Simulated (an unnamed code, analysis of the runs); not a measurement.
## SiH2(OSiH2)1 chain with methyl sulfide ends, between Au electrodes: current against bias, fitted and tested on a withheld row

System: SiH2(OSiH2)1 chain with methyl sulfide ends, between Au electrodes, 74 Au, 2 S, 2 C, 2 Si, 1 O and 10 H in the cell. Electrodes: Au; the apex atoms were set 10.157 Å apart; the free molecule is CS[SiH2]O[SiH2]SC. Cell as run: a = 8.825, b = 8.825, c = 31.437 Å, angles 90.0, 90.0, 60.0°, 91 atoms.

Method: DFT PBE, plane waves, PAW; relaxation of a junction, electrodes held but for their tips; Landauer integrals over the computed T(E), interpolated linearly between its energies (unnamed code). Semilocal functionals put a molecule's frontier levels too near the Fermi level, so conductances off resonance usually come out too high. The mesh of 4 × 4 points across the current is coarse: where the lead's channel count steps, T(E) can show bumps that belong to the mesh. Spin-orbit coupling is left out, which matters for the bands of heavy atoms.

Current from the zero-bias T(E). The two levels move by half the bias each and T(E) is held rigid.

Results; the value marked ? is withheld:

```csv
bias (V),current (μA)
0,0.0000
0.1,0.0147
0.2,?
0.3,0.0453
0.4,0.0621
0.5,0.0794
0.6,0.0951
0.7,0.1090
0.8,0.1224
```

**Question.** What current should the row at bias = 0.2 V hold? Fit a suitable law to the other rows.

**Law.** With a transmission fixed at zero bias and a window split evenly, the current is odd in the bias: the first term is the conductance and the next ones follow the change of the transmission across the window. In symbols, I = c1 V + c3 V³ + c5 V⁵, with current in μA.

**Fit.** Least squares on 7 rows gives c1 = 0.148754, c3 = 0.051733 and c5 = -0.071438.

```csv
bias (V),computed,fit,computed − fit
0.1,0.0147,0.01493,-0.00023
0.3,0.0453,0.04585,-0.00055
0.4,0.0621,0.06208,0.00002
0.5,0.0794,0.07861,0.00079
0.6,0.0951,0.09487,0.00023
0.7,0.1090,0.10987,-0.00087
0.8,0.1224,0.12208,0.00032
```

In this fit the linear term is a conductance of 0.00192 G₀ (G₀ = 77.48 μS).

**Prediction.** At bias = 0.2 V the law predicts 0.03014 μA. The computed value is 0.0297 μA, 0.00044 below the prediction (1.5 % of it). The row lies between fitted rows, so this is an interpolation. The miss is about equal to the rms residual of the fit, 0.00052.

Run time: 4.3 min on 1 × NVIDIA GB200 (shared by up to 2 runs) with 16 threads of Arm Neoverse V2, shared host (unnamed code, SCF, transmission and DOS, PBE, Si2H10Au74C2S2O, 91 atoms, k-mesh 4×4×1, cutoff 420 eV).

[Logs are printed without paths, hosts, clocks, repeated set-up lines and the standing remarks that a program may print on its own settings, such as how far it seeks lower states.]

[Hosts, paths, dates, database ids (printed as entryN), source tags and the programs' standing remarks are cut or masked in the printed files.]
